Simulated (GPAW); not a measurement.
Entries from a set of simulations; values are calculated unless marked as measured.

```cif
data_hpt4
_symmetry_space_group_name_H-M 'P 1'
_symmetry_Int_Tables_number 1
_cell_length_a 2.7719
_cell_length_b 2.7719
_cell_length_c 23.2896
_cell_angle_alpha 90.000
_cell_angle_beta 90.000
_cell_angle_gamma 60.000
_cell_volume 154.97
loop_
_atom_site_label
_atom_site_type_symbol
_atom_site_fract_x
_atom_site_fract_y
_atom_site_fract_z
_atom_site_occupancy
Pt1 Pt 0.00000 0.00000 0.34350 1
Pt2 Pt 0.33333 0.33333 0.44068 1
Pt3 Pt 0.66667 0.66667 0.54063 1
Pt4 Pt 0.00000 0.00000 0.64521 1
H5 H 0.66667 0.66667 0.68533 1
_calc_subject 'Work function of H/Pt(111) at several levels'
_calc_method 'GPAW, PAW setups; slab in vacuum (and 2 further levels or steps)'
_calc_program 'GPAW 26.7.0'
_calc_settings_of_one_run 'mode pw, cutoff 500 eV, PBE, k mesh (13, 13), fermi-dirac smearing, smearing width 0.1 eV, nbands 160, dipole on, probe 5.8 Å'
_calc_cost '10 runs, 1.5 h in all on 1 thread of Arm Neoverse V1, shared host (the runs of this entry)'
_calc_notes 'The in-plane lattice was kept as typed, which isn’t the functional’s own and leaves some strain; spin-orbit coupling and temperature are left out.'
_calc_work_function_upper_and_lower_face '5.086 and 5.640 eV'
_calc_dipole_along_the_normal '0.0204 e Å'
```

[Logs are printed without paths, hosts, clocks, repeated set-up lines and the standing remarks that a program may print on its own settings, such as how far it seeks lower states.]

[Hosts, paths, dates, database ids (printed as entryN), source tags and the programs' standing remarks are cut or masked in the printed files.]
